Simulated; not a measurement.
# Spin valve Cu(100) / 2 Ni(100) / 1 Cu(100) / 2 Ni(100) / Cu(100) and its spacer series, part 3 of 3

Aim: conductance with parallel and antiparallel films against the spacer's thickness, first Cu(100) / 2 Ni(100) / 1 Cu(100) / 2 Ni(100) / Cu(100).

unnamed code; plane-wave DFT, PBE, PAW files, collinear spin; ballistic transport by layer matching (Landauer), zero bias; PAW set soft_1.

So far, junction conductance per cell (G₀): step 2 (parallel, 1-layer spacer) 0.652; step 3 (antiparallel, 1-layer spacer, alignment antiparallel) 0.544; step 6 (parallel, 2-layer spacer, spacer layers 2) 0.626; step 7 (antiparallel, 2-layer spacer, spacer layers 2, alignment antiparallel) 0.544. Also lead conductance per cell (G₀): step 2 0.913; step 3 0.912; step 6 0.913; step 7 0.913.

### 10. Parallel, 3-layer spacer, spacer layers 3

The spacer grows to 3 layers, parallel moments first.

This step: plane-wave DFT, PBE, PAW files, collinear spin; ballistic transport by layer matching (Landauer), zero bias; PAW set soft_1.

System of this step: Cu(100) / 2 Ni(100) / 3 Cu(100) / 2 Ni(100) / Cu(100). The cell holds 18 atoms: 14 Cu and 4 Ni. Cell: a = 2.556 Å, b = 2.556 Å, c = 32.002 Å, α = 90.0°, β = 90.0°, γ = 90.0°. It derives from Cu and Ni. Regions: lead, 11 atoms (11 Cu); films, 7 atoms (4 Ni and 3 Cu). The structure is stacked along c, and the current runs across the ab planes.

The input, input.yaml:

```yaml
crystal:
  lattice:
    - [2.5561627297, 0.0, 0.0]
    - [0.0, 2.5561627297, 0.0]
    - [0.0, 0.0, 32.0024972907]
  atoms:
    - { symbol: Cu, position: [0.0, 0.0, 0.0282396712] }
    - { symbol: Cu, position: [0.5, 0.5, 0.0847190135] }
    - { symbol: Cu, position: [0.0, 0.0, 0.1411983558] }
    - { symbol: Cu, position: [0.5, 0.5, 0.1976776982] }
    - { symbol: Cu, position: [0.0, 0.0, 0.2541570405] }
    - { symbol: Ni, position: [0.5, 0.5, 0.3085578626], spin: 1.0 }
    - { symbol: Ni, position: [0.0, 0.0, 0.3608801644], spin: 1.0 }
    - { symbol: Cu, position: [0.5, 0.5, 0.4152809865] }
    - { symbol: Cu, position: [0.0, 0.0, 0.4717603288] }
    - { symbol: Cu, position: [0.5, 0.5, 0.5282396712] }
    - { symbol: Ni, position: [0.0, 0.0, 0.5826404933], spin: 1.0 }
    - { symbol: Ni, position: [0.5, 0.5, 0.6349627951], spin: 1.0 }
    - { symbol: Cu, position: [0.0, 0.0, 0.6893636172] }
    - { symbol: Cu, position: [0.5, 0.5, 0.7458429595] }
    - { symbol: Cu, position: [0.0, 0.0, 0.8023223018] }
    - { symbol: Cu, position: [0.5, 0.5, 0.8588016442] }
    - { symbol: Cu, position: [0.0, 0.0, 0.9152809865] }
    - { symbol: Cu, position: [0.5, 0.5, 0.9717603288] }
magnetization:
  spin_polarized: true
kpoints:
  mp_grid: { grid: [16, 16, 1] }
hamiltonian:
  xc: pbe
  pseudopotentials: { kind: paw, paw: { folder: soft_1 } }
scf:
  occupations: { method: fermi_dirac, width: 0.05 }
output:
  transmission:
    leads: [[0, 1]]
    kmesh: [24, 24]
    e_range: [-0.27, 0.27]
    de: 0.036
  write_potential: true
  write_density: true
  volumetric_format: npy
```

Launch:

```sh
$ dft run input.yaml --threads 8 --pin off --max-ram 15360MiB --backend cpu --events-out ev --progress --plain --runs-dir out
```

Numbers of over 12 decimals in the logs are rounded to 6 here.

Output:

```text
[...]
Crystal: 18 atoms, lattice volume = 209.103 Å³
Basis set: ecut = 420 eV, 4103 PW (Γ)
Bands: 206, of which v1, the nominal top of the filled ones, is band 169 counted from 1 (168 counted from 0)
Symmetry: 16 space group operations
[...]
k-points: 45 of 256
[...]
Starting moments: Σ|m| = 4 μB on 4 of 18 sites
[...]
points     : 91, standing for a mesh of 24 x 24
[...]
filled         : 15.4 meV under the level at which it is neutral
    channels       : 9.114583e-1 up, 9.114583e-1 down
[...]
slowest decay  : 0.0857 /Å at (0.4583, 0.3750)
  junction   : crystal 0 to crystal 0, -0.70 to 29.50 Å
    transmission   : 7.615113e-1 up, 4.956958e-1 down
[...]
resistance     : 3.0693e-4 Ω µm² beyond half of each lead's own
[key lines of the parts left out:]
SCF converged after 26 iterations
Magnetization: 1.6424 μB (169.8212 up, 168.1788 down)
Free energy (F): -116111.348860 eV
Fermi energy:    16.590899 eV
```

It took 3.8 min on 8 threads of Intel Xeon at 2.70GHz, shared host; peak memory 3.8 GiB.

This step gave:

```
free energy                                                                : -116111.3489 eV
energy at zero smearing                                                    : -116111.2943 eV
Fermi energy                                                               : 16.59 eV
magnetization                                                              : 1.642 μB
absolute magnetization                                                     : 1.988 μB
step of the lead's potential                                               : 1.2 meV
estimated errors of the lead's conductance                                 : 0, 4.6, 0.2 % (band edges, k-mesh, distance from neutral)
lead conductance per cell                                                  : 0.9122 G₀
conductance of the junction                                                : 7.41e14 S/m²
junction conductance per cell                                              : 0.6252 G₀
estimated errors of the junction's conductance                             : 0.2, 0, 4.5, 0.8, 0.9 % (energy step, band edges, k-mesh, leads' steps, distance from neutral)
area resistance that the stack adds (contact term taken off, spin by spin) : 0.3069 fΩ m²
```

Per spin. The transmission, zone mean by energy, zero at the Fermi level:

```
energy (eV)   T up  T down
     -0.270  0.682   0.404
     -0.234  0.709   0.408
     -0.198  0.711   0.423
     -0.162  0.715   0.519
     -0.126  0.716   0.538
     -0.090  0.743   0.527
     -0.054  0.739   0.505
     -0.018  0.753   0.463
      0.018  0.762   0.496
      0.054  0.780   0.539
      0.090  0.765   0.587
      0.126  0.776   0.632
      0.162  0.788   0.651
      0.198  0.791   0.663
      0.234  0.782   0.685
      0.270  0.799   0.690
```

The conductance of the junction is 7.4e14 S/m², 15 % over the 6.4e14 S/m² of the last finished run.

### 11. Antiparallel, 3-layer spacer, spacer layers 3, alignment antiparallel

The second film's moments are reversed.

Edit input.yaml of step 10 so:

```diff
@@ -16,4 +16,4 @@
     - { symbol: Cu, position: [0.5, 0.5, 0.5282396712] }
-    - { symbol: Ni, position: [0.0, 0.0, 0.5826404933], spin: 1.0 }
-    - { symbol: Ni, position: [0.5, 0.5, 0.6349627951], spin: 1.0 }
+    - { symbol: Ni, position: [0.0, 0.0, 0.5826404933], spin: -1.0 }
+    - { symbol: Ni, position: [0.5, 0.5, 0.6349627951], spin: -1.0 }
     - { symbol: Cu, position: [0.0, 0.0, 0.6893636172] }
```

Output:

```text
[...]
Crystal: 18 atoms, lattice volume = 209.103 Å³
Basis set: ecut = 420 eV, 4103 PW (Γ)
Bands: 206, of which v1, the nominal top of the filled ones, is band 169 counted from 1 (168 counted from 0)
Symmetry: 8 space group operations
[...]
k-points: 45 of 256
[...]
Starting moments: Σ|m| = 4 μB on 4 of 18 sites
[...]
points     : 91, standing for a mesh of 24 x 24
[...]
filled         : 18.9 meV under the level at which it is neutral
    channels       : 9.114583e-1 up, 9.114583e-1 down
[...]
slowest decay  : 0.0878 /Å at (0.4583, 0.3750)
  junction   : crystal 0 to crystal 0, -0.70 to 29.50 Å
    transmission   : 5.582363e-1 up, 5.582531e-1 down
[...]
resistance     : 6.2628e-4 Ω µm² beyond half of each lead's own
[key lines of the parts left out:]
SCF converged after 28 iterations
Magnetization: -0.0000 μB (169.0000 up, 169.0000 down)
Free energy (F): -116111.349166 eV
Fermi energy:    16.589088 eV
```

Wall time 5.9 min (8 threads); peak memory 3.9 GiB; 40 min of CPU time.

Numbers from this step:

```
free energy                                                                : -116111.3492 eV
energy at zero smearing                                                    : -116111.2944 eV
absolute magnetization                                                     : 2.018 μB
lead conductance per cell                                                  : 0.9119 G₀
conductance of the junction                                                : 6.45e14 S/m²
junction conductance per cell                                              : 0.5437 G₀
estimated errors of the junction's conductance                             : 0.3, 0, 5.5, 1.1, 1.6 % (energy step, band edges, k-mesh, leads' steps, distance from neutral)
area resistance that the stack adds (contact term taken off, spin by spin) : 0.6263 fΩ m²
```

Per spin. Table of transmission, zone mean, T up = T down by energy, zero at the Fermi level:

```
energy (eV)  transmission, zone mean, T up = T down
     -0.270                                   0.479
     -0.234                                   0.472
     -0.198                                   0.474
     -0.162                                   0.528
     -0.126                                   0.562
     -0.090                                   0.571
     -0.054                                   0.555
     -0.018                                   0.513
      0.018                                   0.558
      0.054                                   0.557
      0.090                                   0.602
      0.126                                   0.653
      0.162                                   0.677
      0.198                                   0.684
      0.234                                   0.693
      0.270                                   0.702
```

The conductance of the junction is 6.4e14 S/m², 13 % under the 7.4e14 S/m² of the last finished run.

### 12. Cost and result by level

Times are for 8 threads of Intel Xeon at 2.70GHz, shared host. Results by setting:

```
no.  spacer layers     alignment  conductance of the junction (S/m²)  magnetization (μB)     time  memory (GiB)
  1              1      parallel                             7.74e14               1.779  3.5 min           3.1
  2              1  antiparallel                             6.45e14            -6.45e-6  4.7 min           3.1
  3              2      parallel                             7.43e14               1.648  3.5 min           3.1
  4              2  antiparallel                             6.45e14            -4.02e-5  4.9 min           3.2
  5              3      parallel                             7.41e14               1.642  3.8 min           3.8
  6              3  antiparallel                             6.45e14            -9.05e-6  5.9 min           3.9
```

### 13. Magnetoresistance, 3-layer spacer

This step: plane-wave DFT, PBE, PAW files, collinear spin; ballistic transport by layer matching (Landauer), zero bias; (parallel - antiparallel) / antiparallel conductance; PAW set soft_1.

This step gave:

| Item | Value |
| --- | --- |
| parallel | 7.41e14 |
| magnetoresistance | 15.00 % |

Parallel films pass 0.741 and antiparallel ones 0.645×10¹⁵ S/m², a magnetoresistance of 15 %: one spin passes both films easily only when they are parallel.

### 14. Coupling energy, 3-layer spacer

This step: plane-wave DFT, PBE, PAW files, collinear spin; ballistic transport by layer matching (Landauer), zero bias; (E parallel - E antiparallel) / 2A, printed in mJ/m^2; PAW set soft_1.

This step gave:

```
E parallel less E antiparallel : 1.12e-4 eV
coupling of the two films      : 0.1374 mJ/m²
```

The antiparallel state lies lower, by 0.11 meV per cell, too little to trust at these settings.

### 15. Magnetoresistance against the spacer

This step: plane-wave DFT, PBE, PAW files, collinear spin; ballistic transport by layer matching (Landauer), zero bias; against the spacer's thickness; PAW set soft_1.

Magnetoresistance against spacer:

```
spacer (layers)  magnetoresistance (%)
          1.000                   19.9
          2.000                   15.2
          3.000                   15.0
```

### 16. Coupling against the spacer

Coupling of the two films against spacer:

```
spacer (layers)  coupling of the two films (mJ/m²)
          1.000                              -8.59
          2.000                              -6.50
          3.000                              0.137
```

### 17. Results

```yaml
magnetoresistance_1_spacer_layers: 19.9 %
magnetoresistance_2_spacer_layers: 15.2 %
magnetoresistance_3_spacer_layers: 15.0 %
e_parallel_less_e_antiparallel_1_spacer_layers: -7.00 meV
e_parallel_less_e_antiparallel_2_spacer_layers: -5.30 meV
e_parallel_less_e_antiparallel_3_spacer_layers: 0.112 meV
```

What this shows: The ballistic magnetoresistance lies between 15 and 20 % over these spacers. The energy difference changes sign 1 time along the series. Oscillations are known from such multilayers, but so few spacers, one k-point along the stack and the coupling across the lead don't show one. The cell repeats, so the films also couple across the lead, and with one k-point along the stack and this mesh differences under about 1 meV aren't converged. Interfaces are ideal and not relaxed. One magnetic start was tried for each arrangement, and the two spins conduct in parallel without mixing. Ni(100) is stretched by 2.6 % in plane to fit Cu(100), at its own atomic volume.

[Logs are printed without paths, hosts, clocks, repeated set-up lines and the standing remarks that a program may print on its own settings, such as how far it seeks lower states.]

[Hosts, paths, dates, database ids (printed as entryN), source tags and the programs' standing remarks are cut or masked in the printed files.]
